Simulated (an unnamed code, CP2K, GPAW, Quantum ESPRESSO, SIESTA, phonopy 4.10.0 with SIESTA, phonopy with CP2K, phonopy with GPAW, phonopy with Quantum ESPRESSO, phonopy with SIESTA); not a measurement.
# SnO2 (P-6m2): zone-centre modes from displaced atoms, part 3 of 3

Wanted: relaxed cell and Γ modes of SnO2 (P-6m2), from more than one program.

Quantum ESPRESSO 7.5; DFT LDA, plane waves, GBRV ultrasoft pseudopotentials (first level; the others are named where they enter).

So far, highest optical zone-centre mode (no LO-TO term) (cm⁻¹): step 5 (force constants by phonopy, Quantum ESPRESSO LDA (own cell)) 646; step 8 (force constants by phonopy, GPAW LDA (own cell)) 650; step 12 (force constants by phonopy, CP2K LDA DZVP-MOLOPT-SR-GTH (own cell)) 644.

### Step 15. Forces on displaced atoms, SIESTA LDA TZP (own cell)

Level of this step: DFT LDA, numerical atomic orbitals (TZP), PseudoDojo norm-conserving pseudopotentials converted to PSML (SIESTA).

In this tall cell the chosen directions point almost along c, so the in-plane shifts are only some thousandths of an Å and the in-plane and shear modes carry more noise.

forces.py

```python
import os
import numpy as np
from ase.io import read, write
from ase.units import Rydberg
from ase.calculators.siesta import Siesta
from ase.calculators.siesta.parameters import Species
from glob import glob

def calculator(label):
    return Siesta(label='siesta', directory=label, command='mpirun -n 2 siesta < PREFIX.fdf > PREFIX.out', xc='PW92', basis_set='TZP',
                  energy_shift=0.02 * Rydberg, mesh_cutoff=800 * Rydberg, spin='non-polarized', pseudo_path=os.path.abspath('pseudo'), symlink_pseudos=True,
                  species=[Species(symbol=e, basis_set='TZP', pseudopotential=e + '.psml') for e in ['Sn', 'O']],
                  fdf_arguments={'kgrid.MonkhorstPack': ['15 0 0 0.0', '0 15 0 0.0', '0 0 1 0.0'], 'SCF.DM.Tolerance': 1e-6, 'MaxSCFIterations': 200, 'SCF.MustConverge': True,
                                 'ElectronicTemperature': '0.1 eV', 'SCF.Mixer.Weight': 0.2, 'SCF.Mixer.History': 8, 'Diag.ParallelOverK': True,
                                 'Grid.CellSampling': ['0.5 0.5 0.0', '0.5 0.0 0.5', '0.0 0.5 0.5']})

forces = []
for name in sorted(glob('POSCAR-*')):
    atoms = read(name, format='vasp')
    atoms.calc = calculator(name.replace('POSCAR', 'disp'))
    forces.append(atoms.get_forces())
    print(name, 'energy', round(atoms.get_potential_energy(), 6), 'eV  largest force', round(float(abs(forces[-1]).max()), 5), 'eV/A', flush=True)
np.save('forces.npy', np.array(forces))
```

POSCAR

```
Sn O 
 1.0000000000000000
     3.0362146144677014    0.0000000000000000    0.0000000000000000
    -1.5181073072338502    2.6294389874706048    0.0000000000000000
     0.0000000000000000    0.0000000000000000   20.0000000000000000
 Sn  O  
   1   2
Direct
  0.3333333333333334  0.6666666666666667  0.5000000000000000
  0.6666666666666667  0.3333333333333334  0.5602376000000000
  0.6666666666666667  0.3333333333333334  0.4397624000000001
```

displace.py

```python
import phonopy
from phonopy.interface.calculator import read_crystal_structure, write_supercells_with_displacements

cell, info = read_crystal_structure('POSCAR', interface_mode='vasp')
ph = phonopy.Phonopy(cell, supercell_matrix=[1, 1, 1], primitive_matrix='P')
ph.generate_displacements(distance=0.02)
write_supercells_with_displacements('vasp', ph.supercell, ph.supercells_with_displacements)
ph.save('phonopy_disp.yaml')
print(len(ph.supercells_with_displacements), 'displaced supercells of', len(ph.supercell), 'atoms')
```

The run is started by

```console
$ python displace.py
$ python forces.py
```

Log:

```text
POSCAR-001 energy -3032.419209 eV  largest force 0.56621 eV/A
POSCAR-002 energy -3032.421067 eV  largest force 0.3939 eV/A
POSCAR-003 energy -3032.420608 eV  largest force 0.40323 eV/A
```

Numbers from this step:

```
net force left over, by displaced cell : 2.70e-4, 5.50e-4, 0.00603 eV/Å
```

The largest force components lie between 0.39 and 0.57 eV/Å.

### Step 16. Force constants by phonopy, SIESTA LDA TZP (own cell)

phonons.py

```python
import numpy as np
import phonopy

ph = phonopy.load('phonopy_disp.yaml', produce_fc=False, is_nac=False)
f = np.load('forces.npy')
ph.forces = f - f.mean(axis=1, keepdims=True)
ph.produce_force_constants()
ph.symmetrize_force_constants()
ph.run_qpoints([[0, 0, 0]])
print('THz', np.round(ph.qpoints.frequencies[0], 3))
ph.set_irreps([0, 0, 0], degeneracy_tolerance=0.05)
ph.show_irreps()
```

The run is started by

```console
$ python phonons.py
```

Log:

```text
THz [-0.    -0.     0.     2.586  2.586 11.255 11.255 16.655 19.988]

-------------------------------
  Irreducible representations
-------------------------------
q-point: [0. 0. 0.]
Point group: -6m2
Point group at q-point: -6m2

Original rotation matrices:

     1         2         3         4         5         6
 --------  --------  --------  --------  --------  --------
  1  0  0  -1  1  0   0 -1  0   1  0  0  -1  1  0   0 -1  0
  0  1  0  -1  0  0   1 -1  0   0  1  0  -1  0  0   1 -1  0
  0  0  1   0  0 -1   0  0  1   0  0 -1   0  0  1   0  0 -1

     7         8         9        10        11        12
 --------  --------  --------  --------  --------  --------
[...]
Transformation matrix:

 1.000 -0.000  0.000
 0.000  1.000  0.000
 0.000  0.000  1.000

Rotation matrices after transformation matrix:

     E        S3        C3        sgh       C3        S3
 --------  --------  --------  --------  --------  --------
[...]
C'2       sgv       C'2       sgv       C'2       sgv
 --------  --------  --------  --------  --------  --------
[...]
-1  0  0   1 -1  0   0  1  0  -1  0  0   1 -1  0   0  1  0
  0  0 -1   0  0  1   0  0 -1   0  0  1   0  0 -1   0  0  1

Character table:

  1 (  -0.000): Not found. Try adjusting tolerance value in IRREPS.
    ( 3,   0.0) ( 2, 180.0) ( 0,   0.0) ( 1,   0.0) ( 0,   0.0) ( 2, 180.0)
    ( 1, 180.0) ( 1,   0.0) ( 1, 180.0) ( 1,   0.0) ( 1, 180.0) ( 1,   0.0)

  4 (   2.586): E''
    ( 2,   0.0) ( 1,   0.0) ( 1, 180.0) ( 2, 180.0) ( 1, 180.0) ( 1,   0.0)
[...]
6 (  11.255): E'
[...]
8 (  16.655): A2''
[...]
9 (  19.988): A1'
    ( 1,   0.0) ( 1,   0.0) ( 1,   0.0) ( 1,   0.0) ( 1,   0.0) ( 1,   0.0)
    ( 1,   0.0) ( 1,   0.0) ( 1,   0.0) ( 1,   0.0) ( 1,   0.0) ( 1,   0.0)
```

Worked out from the results:

- highest optical zone-centre mode (no LO-TO term): 666.7 cm⁻¹
- lowest optical zone-centre mode: 86.27 cm⁻¹

No LO-TO term; unit eigenvectors of the mass-weighted matrix. The modes at Γ (shares of kinetic energy by element, %):

| mode | frequency (cm⁻¹) | Sn % | O % |
| --- | --- | --- | --- |
| 1 | 0.0 | 79 | 21 |
| 2 | 0.0 | 79 | 21 |
| 3 | 0.0 | 79 | 21 |
| 4 | 86.3 | 0 | 100 |
| 5 | 86.3 | 0 | 100 |
| 6 | 375.4 | 21 | 79 |
| 7 | 375.4 | 21 | 79 |
| 8 | 555.5 | 21 | 79 |
| 9 | 666.7 | 0 | 100 |

The highest optical mode goes from 646 cm⁻¹ in the first level to 667 cm⁻¹, in a cell 0.4 % smaller, which alone would push it that way.

### Step 17. The two compared: Quantum ESPRESSO LDA GBRV ultrasoft 45 (own cell) and SIESTA LDA TZP (own cell)

Modes are paired by rank here, not by symmetry.

Worked out from the results:

| Item | Value |
| --- | --- |
| root-mean-square difference | 15.45 cm⁻¹ |
| largest difference | 20.27 cm⁻¹ |

Mode numbers are those of the first run; the acoustic modes at Γ are left out. Frequencies side by side, by row:

```csv
q (reciprocal lattice),mode,Quantum ESPRESSO LDA GBRV ultrasoft 45 (own cell) (cm⁻¹),SIESTA LDA TZP (own cell) (cm⁻¹)
0 0 0,4,78.58,86.27
0 0 0,5,78.58,86.27
0 0 0,6,358.4,375.4
0 0 0,7,358.4,375.4
0 0 0,8,537.6,555.5
0 0 0,9,646.5,666.7
```

The largest difference on the solved modes is 20.3 cm⁻¹, 3.1 % of the first level's highest frequency, between 646 and 667 cm⁻¹ as paired by rank.

### Step 18. All levels side by side

Results are set side by side.

Optical modes at the zone centre, no LO-TO term. Levels:

```csv
level,volume (Å³/atom),highest (cm⁻¹),median (cm⁻¹),lowest optical (cm⁻¹),imaginary modes
Quantum ESPRESSO LDA GBRV ultrasoft 45 (own cell),53.44,646.5,358.4,78.6,0
GPAW LDA 650 (own cell),53.02,649.8,355.8,55,0
CP2K LDA DZVP-MOLOPT-SR-GTH 1200 (own cell),53.68,643.6,337.4,-106.6,2
SIESTA LDA TZP (own cell),53.22,666.7,375.4,86.3,0
```

The highest mode spans 643.6 to 666.7 cm⁻¹ over the rows.

### Step 19. Outcome

```json
{
 "space group after relaxation": "P-6m2",
 "highest and lowest optical mode, Quantum ESPRESSO LDA GBRV ultrasoft 45 (own cell)": "646 and 79 cm⁻¹",
 "highest and lowest optical mode, GPAW LDA 650 (own cell)": "650 and 55 cm⁻¹",
 "highest and lowest optical mode, CP2K LDA DZVP-MOLOPT-SR-GTH 1200 (own cell)": "644 and -107 cm⁻¹",
 "highest and lowest optical mode, SIESTA LDA TZP (own cell)": "667 and 86 cm⁻¹",
 "highest optical zone-centre mode (no LO-TO term) (first level)": "646.5 cm⁻¹"
}
```

In words: With Quantum ESPRESSO LDA the optical modes of SnO2 at the zone centre run from 79 to 646 cm⁻¹, so it is stable at Γ. Each in its own relaxed cell, GPAW LDA 650 misses Quantum ESPRESSO LDA GBRV ultrasoft 45 by 2.1 %, and CP2K LDA DZVP-MOLOPT-SR-GTH 1200, the farthest, misses it by 17 % of its highest frequency (root mean square). Of the further levels GPAW LDA 650 (own cell) and SIESTA LDA TZP (own cell) stand closest, 3.6 % apart by the same measure. Imaginary modes count as negative numbers here; near zero a small change of the force constants moves a frequency far, so these shares overstate differences in soft modes and another measure could rank the levels otherwise. Where modes are paired by rank, a crossing of modes can hide larger changes than these shares show. Only CP2K LDA DZVP-MOLOPT-SR-GTH 1200 (own cell) has imaginary modes at the zone centre. These are harmonic frequencies at zero temperature: anharmonic shifts and linewidths and thermal expansion are left out. The sheet is repeated along c with vacuum between and no cut of the Coulomb interaction. The functional closes or nearly closes the gap here, so the crystal was run with smearing as for a metal, whatever it is in nature. The unnamed code's run uses PAW files made for PBE under another functional. The sheet was typed on a prototype. The electrons are smeared by 0.0999611 and 0.1 eV in the forces, which acts like an electron temperature; in a metal or semimetal, modes can move by several per cent with it and with the k mesh.

[Host names and launcher messages were left out of these logs when they were recorded.]

[Logs are printed without paths, hosts, clocks, repeated set-up lines and the standing remarks that a program may print on its own settings, such as how far it seeks lower states.]

[Hosts, paths, dates, database ids (printed as entryN), source tags and the programs' standing remarks are cut or masked in the printed files.]
